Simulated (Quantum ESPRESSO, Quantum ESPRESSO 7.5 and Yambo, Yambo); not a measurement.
## Excitons of InSe (GaSe-type monolayer): kernels and approximations

Aim: the absorption spectrum of InSe (GaSe-type monolayer) with electron-hole interaction, and what each part of the kernel does.

Calculated with Quantum ESPRESSO 7.5 and Yambo 5.3.0; PBE and many-body steps on it, plane waves.

## 1. Starting point

The cell holds 4 atoms: 2 In and 2 Se. Its edges and angles: a = 4.088 Å, b = 4.088 Å, c = 19.000 Å, α = 90.0°, β = 90.0°, γ = 120.0°. Vacuum lies along c.

As a file:

```cif
data_structure
_symmetry_space_group_name_H-M 'P 1'
_symmetry_Int_Tables_number 1
_cell_length_a 4.0881
_cell_length_b 4.0881
_cell_length_c 19.0000
_cell_angle_alpha 90.000
_cell_angle_beta 90.000
_cell_angle_gamma 120.000
_cell_volume 275.00
loop_
_atom_site_label
_atom_site_type_symbol
_atom_site_fract_x
_atom_site_fract_y
_atom_site_fract_z
_atom_site_occupancy
In1 In 0.33333 0.66667 0.57435 1
In2 In 0.33333 0.66667 0.42565 1
Se3 Se 0.66667 0.33333 0.64136 1
Se4 Se 0.66667 0.33333 0.35864 1
```

The structure was relaxed with PBE. The runs that relaxed it are not among those shown.

## 2. Empty states on the mesh, 6×6×1 mesh, 123 bands

This step: Quantum ESPRESSO 7.5; DFT, PBE, plane waves, norm-conserving pseudopotentials.

The sums over transitions need many empty states on a uniform mesh; this step solves for them.

Input file pw.in:

```
&control
  calculation = 'nscf'
  prefix = 'x'
  outdir = 'o'
  pseudo_dir = 'pseudo'
/
&system
  ibrav = 0
  nat = 4
  ntyp = 2
  ecutwfc = 104.0
  nbnd = 123
  force_symmorphic = .true.
/
&electrons
  conv_thr = 1e-9
  electron_maxstep = 80
  diago_full_acc = .true.
  diago_thr_init = 5e-6
/
ATOMIC_SPECIES
  In 114.82 In.upf
  Se 78.971 Se.upf
CELL_PARAMETERS angstrom
  4.0881430588 -0.0000000002 0.0000000000
  -2.0440715292 3.5404357433 0.0000000000
  0.0000000000 0.0000000000 19.0000000000
ATOMIC_POSITIONS crystal
  In 0.3333333333 0.6666666667 0.5743530477
  In 0.3333333333 0.6666666667 0.4256469523
  Se 0.6666666667 0.3333333333 0.6413632745
  Se 0.6666666667 0.3333333333 0.3586367255
K_POINTS automatic
  6 6 1 0 0 0
```

The run is started by

```sh
> OMP_NUM_THREADS=1 mpirun -n 8 pw.x -nk 4 -in pw.in > pw.out
```

Log:

```text
Program PWSCF v.7.5 starts

     This program is part of the open-source Quantum ESPRESSO suite
     for quantum simulation of materials; please cite
         "P. Giannozzi et al., J. Phys.:Condens. Matter 21 395502 (2009);
         "P. Giannozzi et al., J. Phys.:Condens. Matter 29 465901 (2017);
         "P. Giannozzi et al., J. Chem. Phys. 152 154105 (2020);
     in publications or presentations arising from this work. More details at

     Atomic positions and unit cell read from directory:
     o/x.save/

     Message from routine setup:
[...]
14.5413  14.6129  14.8276  15.0727  15.1842  15.8015  15.8307  16.2763
     [... 4 further rows ...]
    24.0250  24.3545  24.7257  24.7568  24.8137  24.9434  25.2565  25.5577
    25.8579  26.0430  26.3640

          k =-0.0000-0.5774 0.0000 ( 33210 PWs)   bands (ev):

     [... further k-points ...]

     highest occupied, lowest unoccupied level (ev):     0.0990    1.4910

     XML data file, pseudopotentials, collected wavefunctions

=------------------------------------------------------------------------------=
   JOB DONE.
=------------------------------------------------------------------------------=
```

It took 59 s on 8 MPI ranks of Arm Neoverse V2, shared host; peak memory 2.1 GiB; 7.2 min of CPU time.

This step gave:

```
gap                                                           : 1.392 eV
k of the valence top                                          : 0, 0.1667, 0
k of the conduction bottom                                    : 0, 0, 0
least direct gap                                              : 1.457 eV
k points computed                                             : 7
lowest point of the top converged band, above the valence top : 25.54 eV
```

On this mesh the gap is 1.392 eV.

The density comes from a self-consistent run that is not shown.

## 3. Conversion and set-up

This step: Yambo 5.3.0; conversion and set-up on PBE, plane waves, norm-conserving pseudopotentials.

The states are converted to the many-body program's format and the q mesh is built.

The run is started by

```sh
> (cd o/x.save; p2y > p2y.log; mv SAVE ../..); yambo > setup.log
```

Log:

```text
 Yambo, version 5.3.0

 [02] CORE Variables Setup
 =========================

  [02.01] Unit cells
  ==================

  Cell kind             :  HCP
  Atoms in the cell     :  In  Se
  number of In atoms    :  2
  number of Se atoms    :  2

  List of atomic masses
  Mass of In    :  114.8200
  Mass of Se    :  78.97100

  List of atomic coordinates    : [cc]
  In1       : -0.13431E-09   4.4603       20.622      order 1
  In2       : -0.13431E-09   4.4603       15.283      order 2
  Se1       :   3.86274   2.23015  23.02802  order 3
[...]
BZ  Q-points                                      :   36

 K/Q-points units:
 rlu = crystal or reduced units; cc = cartesian coordinates; iku = interal k-units

 Q [1]          [rlu]:  0.000000  0.000000  0.000000
 Q [2]          [rlu]: -0.10595E-16  0.16667       0.0000
 Q [3]          [rlu]: -0.21190E-16  0.33333       0.0000
 Q [4]          [rlu]:  0.31785E-16 -0.50000       0.0000
 Q [5]          [rlu]:  0.166667  0.166667  0.000000
 Q [6]          [rlu]:  0.166667  0.333333  0.000000
 Q [7]          [rlu]:  0.333333  0.333333  0.000000

  [03.01] X indexes
  =================

   [03.01.01] Sigma indexes
   ========================

 [06] Game Over & Game summary
```

## 4. Screening and self-energy, 6×6×1 mesh, 123 bands, screening to 88.4 eV

G0W0 replaces the xc potential by the self-energy, built once from these orbitals. Only a window of levels is corrected, while the sums run over the empty bands that the input names.

This step: G0W0 on PBE, plane waves, norm-conserving pseudopotentials.

Input file gw1.in:

```
HF_and_locXC
gw0
dyson
ppa
em1d
rim_cut
rim_w
RandQpts= 3000000
RandGvec= 100 RL
CUTGeo= "slab z"
RandGvecW= 9 RL
EXXRLvcs= 104 Ry
VXCRLvcs= 416 Ry
Chimod= "HARTREE"
% BndsRnXp
 1 | 123 |
%
NGsBlkXp= 6.5 Ry
% LongDrXp
 1 | 1 | 0 |
%
% GbndRnge
 1 | 123 |
%
DysSolver= "n"
ExtendOut
PPAPntXp= 27.21138 eV
% QPkrange
 2 | 2 | 44 | 47 |
 1 | 1 | 44 | 47 |
%
```

The run is started by

```sh
> OMP_NUM_THREADS=2 mpirun -n 4 yambo -F gw1.in -J gw1 -C gw1 > gw1.log
```

Log:

```text
 Yambo, version 5.3.0

 [02] CORE Variables Setup
 =========================

  [... cell, symmetries and grids as in the set-up ...]

  [02.05] Energies & Occupations
  ==============================

  [X] === General ===
  [X] Electronic Temperature                        :  0.000000  0.000000 [eV K]
  [X] Bosonic    Temperature                        :  0.000000  0.000000 [eV K]
  [X] Finite Temperature mode                       : no
  [X] El. density                                   :  0.32727E+24 [cm-3]
[...]
Sx RL components                                 :   33345

  QP @ state[ 1 ] K range                          :  1  2
  QP @ state[ 1 ] b range                          :   44   47
  GF energies kind                                 : Perdew, Burke & Ernzerhof(X)+Perdew, Burke & Ernzerhof(C)
  GF WF`s kind                                     : Perdew, Burke & Ernzerhof(X)+Perdew, Burke & Ernzerhof(C)
  Xs energies kind                                 : Perdew, Burke & Ernzerhof(X)+Perdew, Burke & Ernzerhof(C)
  Xs WF`s kind                                     : Perdew, Burke & Ernzerhof(X)+Perdew, Burke & Ernzerhof(C)

 [14] Game Over & Game summary
```

Numbers from this step:

```
G0W0 gap on the points computed              : 2.729 eV
starting gap on the mesh                     : 1.392 eV
k of the valence top                         : 0, 0.1667, 0
k of the conduction bottom                   : 0, 0, 0
least direct G0W0 gap on the computed points : 2.816 eV
```

The gap on the mesh goes from 1.39 eV to 2.73 eV, a correction of +1.34 eV.

The gap opens by 1.337 eV; the next steps shift the empty bands rigidly by 1.359 eV, the correction at the start's least direct gap.

## 5. Empty states on the mesh, 6×6×1 mesh, 77 bands

This step: Quantum ESPRESSO 7.5; DFT, PBE, plane waves, norm-conserving pseudopotentials.

pw.in, as its differences from that of step 2:

```diff
@@ -11,3 +11,3 @@
   ecutwfc = 104.0
-  nbnd = 123
+  nbnd = 77
   force_symmorphic = .true.
```

The run is started by

```sh
> OMP_NUM_THREADS=1 mpirun -n 8 pw.x -nk 4 -in pw.in > pw.out
```

Log:

```text
[banner, memory and clock lines left out]
Program PWSCF v.7.5 starts

     Atomic positions and unit cell read from directory:
     o/x.save/

     Message from routine setup:
     using ibrav=0 with symmetry is DISCOURAGED, use correct ibrav instead

     bravais-lattice index     =            0
     lattice parameter (alat)  =       7.7255  a.u.
     unit-cell volume          =    1855.8078 (a.u.)^3
     number of atoms/cell      =            4
     number of atomic types    =            2
     number of electrons       =        90.00
[...]
k = 0.0000 0.3849 0.0000 ( 33214 PWs)   bands (ev):

  -206.9681-206.9681-146.4599-146.4599-146.4599-146.4599-146.4154-146.4154
  -114.6453-114.6441 -73.1301 -73.1300 -73.1286 -73.1285 -73.1046 -73.0845
[...]
8.8400   9.0767   9.4734   9.7302  10.7501  10.8713  10.8828  11.1991
    11.6633  12.3182  12.6030  12.7684  12.8458  13.2267  14.2419  14.4820
    14.5413  14.6129  14.8276  15.0727  15.1842

          k =-0.0000-0.5774 0.0000 ( 33210 PWs)   bands (ev):

     [... further k-points ...]

     highest occupied, lowest unoccupied level (ev):     0.0990    1.4910

     XML data file, pseudopotentials, collected wavefunctions
```

Wall time 21 s (8 MPI ranks); peak memory 1.6 GiB; 2.6 min of CPU time.

Numbers from this step:

```
gap                                                           : 1.392 eV
k of the valence top                                          : 0, 0.1667, 0
k of the conduction bottom                                    : 0, 0, 0
least direct gap                                              : 1.457 eV
k points computed                                             : 7
lowest point of the top converged band, above the valence top : 14.52 eV
```

On this mesh the gap is 1.392 eV.

## 6. Conversion and set-up

This step: Yambo 5.3.0; conversion and set-up on PBE, plane waves, norm-conserving pseudopotentials.

The run is started by

```sh
> (cd o/x.save; p2y > p2y.log; mv SAVE ../..); yambo > setup.log
```

Log:

```text
 Yambo, version 5.3.0

 [02] CORE Variables Setup
 =========================

  [02.01] Unit cells
  ==================

  Cell kind             :  HCP
  Atoms in the cell     :  In  Se
  number of In atoms    :  2
  number of Se atoms    :  2

  List of atomic masses
  Mass of In    :  114.8200
  Mass of Se    :  78.97100

  List of atomic coordinates    : [cc]
  In1       : -0.13431E-09   4.4603       20.622      order 1
  In2       : -0.13431E-09   4.4603       15.283      order 2
  Se1       :   3.86274   2.23015  23.02802  order 3
[...]
BZ  Q-points                                      :   36

 K/Q-points units:
 rlu = crystal or reduced units; cc = cartesian coordinates; iku = interal k-units

 Q [1]          [rlu]:  0.000000  0.000000  0.000000
 Q [2]          [rlu]: -0.10595E-16  0.16667       0.0000
 Q [3]          [rlu]: -0.21190E-16  0.33333       0.0000
 Q [4]          [rlu]:  0.31785E-16 -0.50000       0.0000
 Q [5]          [rlu]:  0.166667  0.166667  0.000000
 Q [6]          [rlu]:  0.166667  0.333333  0.000000
 Q [7]          [rlu]:  0.333333  0.333333  0.000000

  [03.01] X indexes
  =================

   [03.01.01] Sigma indexes
   ========================

 [06] Game Over & Game summary
```

(Part 1 of 4 ends here.)

[Paths, hosts, dates, memory and timing lines, banners, echoed tables and standing remarks are left out of the program output.]

[Logs are printed without paths, hosts, clocks, repeated set-up lines and the standing remarks that a program may print on its own settings, such as how far it seeks lower states.]

[Runs of the session that timed out or met a known fault of the program may be left out.]

[Hosts, paths, dates, database ids (printed as entryN), source tags and the programs' standing remarks are cut or masked in the printed files.]
